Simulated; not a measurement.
## Vibrations at H_N in GaN (F-43m)

Which modes are local to H_N in GaN (F-43m), and how do they shift with mass?

Calculated with an electronic-structure code; plane-wave PAW DFT, PBE; finite-displacement force constants among the atoms nearest to a defect, the others at rest; PAW set soft_1.

### Step 1. The structure

The cell holds 54 atoms: 27 Ga, 26 N and 1 H. Its edges and angles: a = 9.650 Å, b = 9.650 Å, c = 9.650 Å, α = 60.0°, β = 60.0°, γ = 60.0°. It derives from GaN (space group F-43m). Nearest the centre at fractional (0.417, 0.417, 0.417): H28 at 0.00 Å, Ga29 at 2.17 Å, Ga33 at 2.17 Å, Ga45 at 2.17 Å, Ga27 at 2.17 Å, N24 at 3.21 Å, N12 at 3.21 Å, N30 at 3.21 Å. The cell carries charge +1.

Structure file:

```xyz
54
Lattice="0.0000 6.8233 6.8233 6.8233 0.0000 6.8233 6.8233 6.8233 0.0000" Properties=species:S:1:pos:R:3 pbc="T T T"
Ga   -0.0064   -0.0061   -0.0030
N     1.1335    1.1338    1.1371
Ga    2.2724    2.2728    0.0164
N     3.4114    3.4116    1.1370
Ga    4.5515    4.5516   -0.0030
N     5.6842    5.6844    1.1383
Ga    2.2725    0.0130    2.2761
N     3.4114    1.1338    3.4148
Ga    4.5322    2.2726    2.2760
N     5.6934    3.4126    3.4157
Ga    6.8193    4.5492    2.2527
N     7.9561    5.6749    3.4159
Ga    4.5517   -0.0062    4.5549
N     5.6843    1.1354    5.6876
Ga    6.8194    2.2497    4.5525
N     7.9558    3.4129    5.6785
Ga    9.1191    4.5491    4.5524
N    10.2335    5.6843    5.6877
Ga    0.0129    2.2727    2.2762
N     1.1336    3.4116    3.4151
Ga    2.2725    4.5321    2.2760
N     3.4123    5.6937    3.4157
Ga    4.5492    6.8193    2.2529
N     5.6750    7.9559    3.4161
Ga    2.2725    2.2726    4.5357
N     3.4123    3.4125    5.6970
Ga    4.4307    4.4309    4.4343
H     5.6868    5.6836    5.6892
Ga    6.9375    6.9374    4.4349
N     7.9562    7.9562    5.6971
Ga    4.5490    2.2496    6.8229
N     5.6750    3.4127    7.9595
Ga    6.9368    4.4321    6.9405
N     7.9562    5.6939    7.9596
Ga    9.1193    6.8196    6.8230
N    10.2323    7.9599    7.9633
Ga   -0.0065    4.5518    4.5550
N     1.1349    5.6845    5.6876
Ga    2.2493    6.8194    4.5526
N     3.4123    7.9561    5.6785
Ga    4.5491    9.1190    4.5526
N     5.6841   10.2335    5.6876
Ga    2.2493    4.5492    6.8227
N     3.4122    5.6749    7.9595
Ga    4.4309    6.9376    6.9411
N     5.6935    7.9562    7.9594
Ga    6.8194    9.1193    6.8228
N     7.9597   10.2321    7.9631
Ga    4.5490    4.5492    9.1224
N     5.6842    5.6844   10.2368
Ga    6.8194    6.8197    9.1225
N     7.9597    7.9600   10.2355
Ga    9.0959    9.0960    9.0993
N    10.2321   10.2320   10.2355
```

The cell's shortest repeat is 9.6 Å.

### Step 2. Vibrational modes, charge +1, moment 1

Displacing only the atoms next to the defect is far cheaper than the whole cell and serves for modes that stay there; each atom costs up to six self-consistent solves.

The 5 atoms nearest to the defect's light atom are displaced in turn, the others stay at rest.

File phon.qp1_M1/input.yaml:

```yaml
crystal:
  lattice:
    - [0.0, 6.82326035, 6.82326035]
    - [6.82326035, 0.0, 6.82326035]
    - [6.82326035, 6.82326035, 0.0]
  atoms:
    - { symbol: Ga, position: [-0.00019620989, -0.00024657519, -0.00069254119] }
    - { symbol: "N", position: [0.08334540283, 0.08331009172, 0.08281849661] }
    - { symbol: Ga, position: [0.00123587315, 0.00116330777, 0.33186709549] }
    - { symbol: "N", position: [0.08332707354, 0.0833081841, 0.41666475883] }
    - { symbol: Ga, position: [-0.00021232974, -0.00023306037, 0.667283931] }
    - { symbol: "N", position: [0.08342303045, 0.08339979985, 0.74966418598] }
    - { symbol: Ga, position: [0.00122097021, 0.33236318334, 0.00068454119] }
    - { symbol: "N", position: [0.08333543137, 0.41713280241, 0.08283319909] }
    - { symbol: Ga, position: [0.00119974787, 0.33236752842, 0.33186383851] }
    - { symbol: "N", position: [0.08316073704, 0.41743941956, 0.41697584188] }
    - { symbol: Ga, position: [-0.0012782594, 0.33142965374, 0.66799684849] }
    - { symbol: "N", position: [0.08314666067, 0.4174760436, 0.74855009955] }
    - { symbol: Ga, position: [-0.00021601137, 0.66777673908, -0.00069385651] }
    - { symbol: "N", position: [0.08344740723, 0.75011941568, 0.08295037421] }
    - { symbol: Ga, position: [-0.00126142485, 0.66845875055, 0.33097687595] }
    - { symbol: "N", position: [0.0832196342, 0.74901404512, 0.4169702582] }
    - { symbol: Ga, position: [-0.00129123896, 0.66848587286, 0.66799032732] }
    - { symbol: "N", position: [0.0834289318, 0.75014133175, 0.74965356857] }
    - { symbol: Ga, position: [0.3323893278, 0.00120334512, 0.0006902295] }
    - { symbol: "N", position: [0.41717844632, 0.08332436568, 0.08281337574] }
    - { symbol: Ga, position: [0.33236412538, 0.00119823999, 0.33184709804] }
    - { symbol: "N", position: [0.41748482385, 0.08311804244, 0.41697284531] }
    - { symbol: Ga, position: [0.33143542634, -0.00125916038, 0.66798585991] }
    - { symbol: "N", position: [0.41746886132, 0.08318966883, 0.74852694214] }
    - { symbol: Ga, position: [0.3323749352, 0.33236285873, 0.00069101125] }
    - { symbol: "N", position: [0.41747946855, 0.41745580239, 0.08264681394] }
    - { symbol: Ga, position: [0.32495606302, 0.3249167953, 0.32442900235] }
    - { symbol: H, position: [0.41665720899, 0.41713538416, 0.41631175949] }
    - { symbol: Ga, position: [0.32496918939, 0.32499168546, 0.69175204861] }
    - { symbol: "N", position: [0.41747763969, 0.4174806593, 0.74856168256] }
    - { symbol: Ga, position: [0.33147434826, 0.66846892115, -0.00177183884] }
    - { symbol: "N", position: [0.41747740649, 0.74904234122, 0.08267779462] }
    - { symbol: Ga, position: [0.3250479214, 0.69213938538, 0.32450550739] }
    - { symbol: "N", position: [0.41748645097, 0.74904975557, 0.41699413427] }
    - { symbol: Ga, position: [0.33146382303, 0.66849101558, 0.66800692947] }
    - { symbol: "N", position: [0.41702405445, 0.75005510051, 0.74955833743] }
    - { symbol: Ga, position: [0.66780749789, -0.00024219721, -0.00071346158] }
    - { symbol: "N", position: [0.75016775163, 0.08339066557, 0.08293128072] }
    - { symbol: Ga, position: [0.66850278488, -0.00128081354, 0.33093663807] }
    - { symbol: "N", position: [0.74907760313, 0.08314781659, 0.41695096325] }
    - { symbol: Ga, position: [0.66848550975, -0.00126603642, 0.66796890341] }
    - { symbol: "N", position: [0.75015068595, 0.08340342211, 0.7496444887] }
    - { symbol: Ga, position: [0.6684990135, 0.3314236823, -0.00177738263] }
    - { symbol: "N", position: [0.74907015343, 0.41745872899, 0.08262637429] }
    - { symbol: Ga, position: [0.69232357606, 0.32495182458, 0.32442726197] }
    - { symbol: "N", position: [0.74906475118, 0.41745192746, 0.4169797341] }
    - { symbol: Ga, position: [0.66850443797, 0.33143322023, 0.66799515108] }
    - { symbol: "N", position: [0.75004272023, 0.41700929127, 0.74954663718] }
    - { symbol: Ga, position: [0.66849303424, 0.66846643634, -0.00177659868] }
    - { symbol: "N", position: [0.75015927923, 0.7501269298, 0.08293588597] }
    - { symbol: Ga, position: [0.66850737162, 0.66846769178, 0.33097050169] }
    - { symbol: "N", position: [0.75007004906, 0.75002442997, 0.41653045786] }
    - { symbol: Ga, position: [0.66679577808, 0.66677580113, 0.66629022523] }
    - { symbol: "N", position: [0.75003641164, 0.75005375623, 0.74953398089] }
  host:
    repeats: [3, 3, 3]
    atoms:
      - { symbol: Ga, position: [0.0, 0.0, 0.0] }
      - { symbol: "N", position: [0.25, 0.25, 0.25] }
total_charge: 1
basis:
  ecutwfc: 420
  xc_grid: 2
hamiltonian:
  xc: pbe
  pseudopotentials: { kind: paw, paw: { folder: soft_1 } }
kpoints:
  mp_grid: { grid: [1, 1, 1] }
magnetization:
  spin_polarized: true
  initial_magnetization: 1
  spin_locking: { lock_magnetization: hard }
scf:
  occupations: { method: fermi_dirac, width: 0.01 }
  max_iter: 100
output: {}
checkpoint:
  read: "../qp1_M1.relax_smeared.run"
  write: "../phon.qp1_M1.run"
  compress: false
  write_wavefunctions: false
  write_every: 100000
phonons:
  supercell: [1, 1, 1]
  displaced_sites: [26, 27, 28, 32, 44]
```

Command:

```console
> dft run input.yaml --threads 4 --pin off --max-ram 7536MiB --backend cpu --events-out ev --progress --plain --runs-dir out
```

Numbers of over 12 decimals in the logs are rounded to 6 here.

The log of the run:

```text
[... repeated set-up lines and file paths are left out, and long positions are rounded to six places ...]
Engine: dft, aarch64-unknown-linux-gnu
Pseudopotentials: kind: paw
Pseudopotential: Ga, paw, valence charge 13, recommended cutoff 420 eV (normal), soft_1/Ga.paw
Pseudopotential: N, paw, valence charge 5, recommended cutoff 420 eV (normal), soft_1/N.paw
Pseudopotential: H, paw, valence charge 1, recommended cutoff 420 eV (normal), soft_1/H.paw
Functional definition: PBE
  parameter kappa = 0.804
  parameter beta = 0.066725
  exchange = pbe_x(kappa = kappa, mu = beta*pi^2/3)
  correlation = pbe_c(beta = beta)
Crystal: 54 atoms, lattice volume = 635.339 Å³
Basis set: ecut = 420 eV, 12387 PW (Γ), exchange–correlation on 144×144×144 points (8 copies of the dense FFT grid, shifted against one another)
Bands: 295, of which v1, the nominal top of the filled ones, is band 241 counted from 1 (240 counted from 0)
Symmetry: 1 space group operations
k-points: 1
Non-local potential: Ga, projectors of the file, l = 0: 2, l = 1: 2, l = 2: 3, l = 3: 1
Non-local potential: N, projectors of the file, l = 0: 2, l = 1: 2, l = 2: 1
Non-local potential: H, projectors of the file, l = 0: 2, l = 1: 1
PAW form: soft (Blöchl's): semilocal exchange-correlation on the pseudo side does not see the compensation charge
PAW one-centre angular grid: Ga, 590 points (default); XC on 64 Gauss nodes
PAW one-centre angular grid: N, 110 points (default); XC on 64 Gauss nodes
PAW one-centre angular grid: H, 110 points (default); XC on 64 Gauss nodes
Initial density: read from a saved state, or passed on in memory by an earlier SCF of this step, an earlier step, the calling program or the single point that the run made first
Starting moments: Σ|m| = 1 μB on 54 of 54 sites; this step starts from the density that it was given
Initial wavefunctions: those read from a saved state, or passed on in memory by an earlier step or the calling program
Functional: x = pbe(κ = 0.804, μ = 0.219515), c = pbe(β = 0.066725)
iter 1 solved again at ethr=1.10e-11 eV; its pass at ethr=3.10e-3 eV (dr2=5.31e-8 eV) is discarded
SCF iter   1: F=—  HF=-112166.442538 eV  |F-HF|=—  |Δ(HF+E_count)|=         —  Δρ=1.36e-6 (↑1.36e-6 ↓1.34e-6)  dr2=5.37e-8  dr2_m=3.07e-11  M=1.000 μB ∫|m|=1.138 μB  β_m=0.30  ethr=1.10e-11  ⟨swp⟩=1.0  Hψ=1642  notcnv=0
preconditioner: auto → Resta (q_TF=auto, 2.605 Å⁻¹)  ε∞=5.0  [insulator: Δε(μ)=1.500 eV  Ē_g=16.159 eV  σ=0.010 eV  W_gap=1.00  n_scr=180 (ndim 8)  ℏωp=32.3 eV  f_vac=0.005  D(μ)=0.00/eV (n_scr^D=0)  ε∞_Penn≈5.0]
spin=Collinear: Resta preconditioning applied to the charge; magnetization (m = ρ↑ − ρ↓) channel mixes plain (no charge-response kernel on spin).
SCF iter   2: F=—  HF=-112166.442538 eV  |F-HF|=—  |Δ(HF+E_count)|=   6.17e-9  Δρ=9.97e-7 (↑9.97e-7 ↓9.90e-7)  dr2=3.18e-8  dr2_m=1.74e-11  M=1.000 μB ∫|m|=1.138 μB  β_m=0.64  ethr=1.10e-11  ⟨swp⟩=1.0  Hψ=590  notcnv=0
SCF iter   3: F=—  HF=-112166.442538 eV  |F-HF|=—  |Δ(HF+E_count)|=   1.41e-8  Δρ=4.02e-7 (↑3.98e-7 ↓4.02e-7)  dr2=5.25e-9  dr2_m=2.15e-12  M=1.000 μB ∫|m|=1.138 μB  β_m=0.64  ethr=6.60e-12  ⟨swp⟩=2.0  Hψ=733  notcnv=0
SCF iter   4: F=—  HF=-112166.442538 eV  |F-HF|=—  |Δ(HF+E_count)|=   1.12e-9  Δρ=1.27e-7 (↑1.27e-7 ↓1.25e-7)  dr2=4.32e-10  dr2_m=2.49e-13  M=1.000 μB ∫|m|=1.138 μB  β_m=0.68  ethr=1.09e-12  ⟨swp⟩=2.0  Hψ=1059  notcnv=0
SCF iter   5: F=—  HF=-112166.442538 eV  |F-HF|=—  |Δ(HF+E_count)|=  1.16e-10  Δρ=5.47e-8 (↑5.47e-8 ↓5.32e-8)  dr2=8.74e-11  dr2_m=3.99e-14  M=1.000 μB ∫|m|=1.138 μB  β_m=0.78  ethr=1.00e-12  ⟨swp⟩=1.0  Hψ=590  notcnv=0
SCF iter   6: F=-112166.442538 eV  HF=-112166.442538 eV  |F-HF|=0.00e0  |Δ(HF+E_count)|=  4.37e-11  Δρ=1.95e-8 (↑1.95e-8 ↓1.94e-8)  dr2=8.09e-12  dr2_m=5.66e-15  M=1.000 μB ∫|m|=1.138 μB  ethr=1.00e-12  ⟨swp⟩=4.0  Hψ=1738  notcnv=0
[...]
SCF 12 converged in 9 iterations: F = -112166.442493 eV  dr2 = 5.86e-12
[...]
SCF 13 converged in 5 iterations: F = -112166.442484 eV  dr2 = 1.75e-12
[...]
SCF 14 converged in 9 iterations: F = -112166.442486 eV  dr2 = 5.85e-12
[...]
SCF 27 converged in 5 iterations: F = -112166.442483 eV  dr2 = 1.50e-12
[...]
SCF 28 converged in 9 iterations: F = -112166.442483 eV  dr2 = 5.94e-12
[...]
SCF 29 converged in 5 iterations: F = -112166.442495 eV  dr2 = 1.68e-12
[...]
SCF 30 converged in 9 iterations: F = -112166.442480 eV  dr2 = 5.93e-12
[...]
SCF 31 converged in 5 iterations: F = -112166.442497 eV  dr2 = 1.65e-12
SCF converged after 6 iterations
Magnetization: 1.0000 μB (241.0000 up, 240.0000 down)
Absolute magnetization: 1.0670 μB (∫|ρ↑−ρ↓|, with the PAW one-centre terms)
Spin contamination: 0.0003 ħ² per cell (⟨S²⟩ above its minimum at these occupations)
Per-site moments (μB) at R_I (Å): [(0.00455045, 0.811320), (0.015238, 0.809420), (0.00273052, 0.809387), [... 51 left out ...]
Free energy (F): -112166.442538 eV
Harris-Foulkes:  -112166.442538 eV  (|F-HF|=0.00e0)
Internal energy: -112166.442538 eV  (E = F + TS)
E sigma→0 (E₀):  -112166.442538 eV
Fermi energy:    10.887663 (↑ 11.593452, ↓ 10.076651) eV
--- Per-component energies (eV) ---
  E_band       = -377.298677
  E_kinetic    = 6367.868882
  E_local      = -39347.729106  (includes V_loc(G=0)·N_el)
  E_nonlocal   = -1514.430084
  E_hartree    = 24660.057559
  E_xc         = -3233.394847
  E_vxc        = -3446.892267  (∫ρ·V_xc dr)
  E_paw        = -57236.723687  (= ΣΔE_a)
  E_vpaw       = -11756.249322  (= ΣTr[D̂ρ^β])
  E_aug_tail   = 0.018229  (compensation charges beyond the density's cutoff)
  E_ewald      = -41862.109485
  E_smearing   = -0.000000  (= −TS)
  E_closure    = -0.000000  (closes the sum)
  E_deformation_potential = 17.365683  (in the stress; not in F)
  Σ components = -112166.442538   (vs F -112166.442538, Δ=0.00e0)
--- Forces (eV/Å), atoms counted from 1 ---
  atom   1  Ga     0.00113938     0.00154512     0.00271321
  atom   2  N     -0.00021256    -0.00112232    -0.00055697
  [... 9 atoms left out ...]
  atom  12  N     -0.00004682     0.00061783    -0.00126390
  [... 3 atoms left out ...]
  atom  16  N      0.00249115    -0.00364078    -0.00235833
  [... 7 atoms left out ...]
  atom  24  N     -0.00121516     0.00148763    -0.00177577
  [... 2 atoms left out ...]
  atom  27  Ga     0.00380662     0.00287706     0.00148306
  atom  28  H     -0.00202752     0.00072411    -0.00090914
  atom  29  Ga    -0.00217484    -0.00436210     0.00182914
  atom  30  N      0.00022427     0.00160497     0.00032353
  [... 2 atoms left out ...]
  atom  33  Ga    -0.00114872     0.00188193    -0.00347697
  [... 11 atoms left out ...]
  atom  45  Ga     0.00228924    -0.00228359    -0.00339777
  atom  46  N      0.00037977     0.00055838     0.00167269
  [... 8 atoms left out ...]
  max |Σ_I F_I| component: 2.94e-7 eV/Å
--- Band table (eV) ---
  k-point 0 ↑: bands = ["-6.5377", "-6.0152", "-6.0151", "-6.0148", [... 287 left out ...] "17.6665", "17.7641", "18.5768", "18.5769"]
  k-point 0 ↓: bands = ["-6.5143", "-6.0004", "-6.0003", "-6.0000", [... 287 left out ...] "17.7323", "17.8224", "18.6200", "18.6200"]
--- Phonons: 30 displaced members + reference (amplitude 0.0025 Å, Σ member SCF iterations 207) ---
  symmetry images taken by strict's conditions (phonons.symmetry_images: auto; settled by no image being taken that strict refuses)
  force constants formed among 5 of 54 sites (Ga 26, H 27, Ga 28, Ga 32, Ga 44); the other 49 at rest. The modes move the named sites alone.
  the frequencies, the zero-point energy and the sums are of the block with the acoustic sum rule laid on its rows. Row sums over every site: 3.2e-4 eV/Å² at the most
  transpose residual: 4.1e-5 eV/Å²
  largest component of a force at the reference: 4.4e-3 eV/Å on a named site, 4.0e-3 eV/Å on a site at rest
  frequencies among the named sites at Γ of the cell (cm⁻¹): 125.92 125.96 126.00 206.41 275.19 275.22 275.27 283.73 283.76 285.67 285.72 285.76 570.32 570.52 571.07
  unstable modes among the named sites: 0
  frequencies as built, with no sum rule (cm⁻¹): 125.92 125.96 126.00 206.41 275.19 275.22 275.26 283.73 283.76 285.67 285.72 285.75 570.35 570.51 571.05
  zero-point energy: 0.281849 eV/cell   skipped modes (ω ≤ 0): 0
  not written: the harmonic force-constant file, the file of eigenvectors (these modes' are written with the force constants), the density of states and the dispersion, which are of every site
```

It took 6.2 min on 4 threads of Arm Neoverse V1, shared host; peak memory 1.5 GiB.

In the SCF lines HF is the Harris–Foulkes energy and dr2 the Hartree energy of the density residual, in eV; the loop may stop once dr2 is under the threshold and the program's other checks hold. Hψ counts applications of the Hamiltonian.

Frequencies (cm⁻¹): 126, 126, 126, 206, 275, 275, 275, 284, 284, 286, 286, 286, 570, 571, 571.

The highest modes, neighbours within 0.3 cm⁻¹ together, with the atoms that hold the largest share of the mass-weighted motion:

| mode (cm⁻¹) | modes | mostly on | share |
| --- | --- | --- | --- |
| 571 | 1 | H28 | 0.98 |
| 570 | 2 | H28 | 0.98 |
| 286 | 3 | 4 Ga atoms | 0.99 |
| 284 | 2 | 4 Ga atoms | 1.00 |
| 275 | 3 | 4 Ga atoms | 1.00 |
| 206 | 1 | 4 Ga atoms | 1.00 |

Displacements in the mode at 571 cm⁻¹, the longest set to 1:

| atom | x | y | z |
| --- | --- | --- | --- |
| H28 | -0.33 | 0.81 | -0.48 |

The same force constants with one atom's mass changed (harmonic; one of equivalent atoms and modes; a selection: the three modes with most weight on each atom were tried, and rows pass where the shift fits the atom's share). 0.113 u is the muon, whose zero-point motion makes the harmonic value poor.

| atom | mass (u) | new mass (u) | mode (cm⁻¹) | with the new mass (cm⁻¹) | old over new |
| --- | --- | --- | --- | --- | --- |
| H28 | 1.008 | 0.113 | 571 | 1688 | 0.338 |
| H28 | 1.008 | 0.113 | 570 | 1686 | 0.338 |
| H28 | 1.008 | 2.014 | 571 | 409 | 1.397 |
| H28 | 1.008 | 3.016 | 571 | 340 | 1.679 |

### Step 3. What came out

```json
{"atoms displaced": "5", "highest modes": "571, 570 (2 modes), 286 (3 modes), 284 (2 modes) cm⁻¹", "highest mode lies on": "H28, share 0.98"}
```

What this shows: The highest mode among the displaced atoms lies at 571 cm⁻¹, with a share of 0.98 on H28. No mode lies more than 3 % above the host's highest zone-centre mode (690 cm⁻¹, from a linear-response run of the host's unit cell, which may be at another functional or a lower cutoff, so it is good to some per cent); those near or below it would mix with host modes that the held atoms shut out, so they aren't local modes for certain. In the relaxed cell the nearest neighbours of H28 are Ga33 at 2.17 Å, Ga29 at 2.17 Å and Ga45 at 2.17 Å. Deuterium moves the 571 cm⁻¹ mode to 409 cm⁻¹, a ratio of 1.397 against √2 = 1.414 for a hydrogen on a fixed wall. Limits: harmonic modes at zero temperature, the far atoms held, one cell of 54 atoms sampled at the zone centre, and PBE's own bond lengths, which move frequencies by a few per cent.

[Logs are printed without paths, hosts, clocks, repeated set-up lines and the standing remarks that a program may print on its own settings, such as how far it seeks lower states.]

[Hosts, paths, dates, database ids (printed as entryN), source tags and the programs' standing remarks are cut or masked in the printed files.]

[For some hosts the program warned that the k-mesh of the response run may be too coarse for force constants and the static dielectric constant; such warnings are not shown here.]
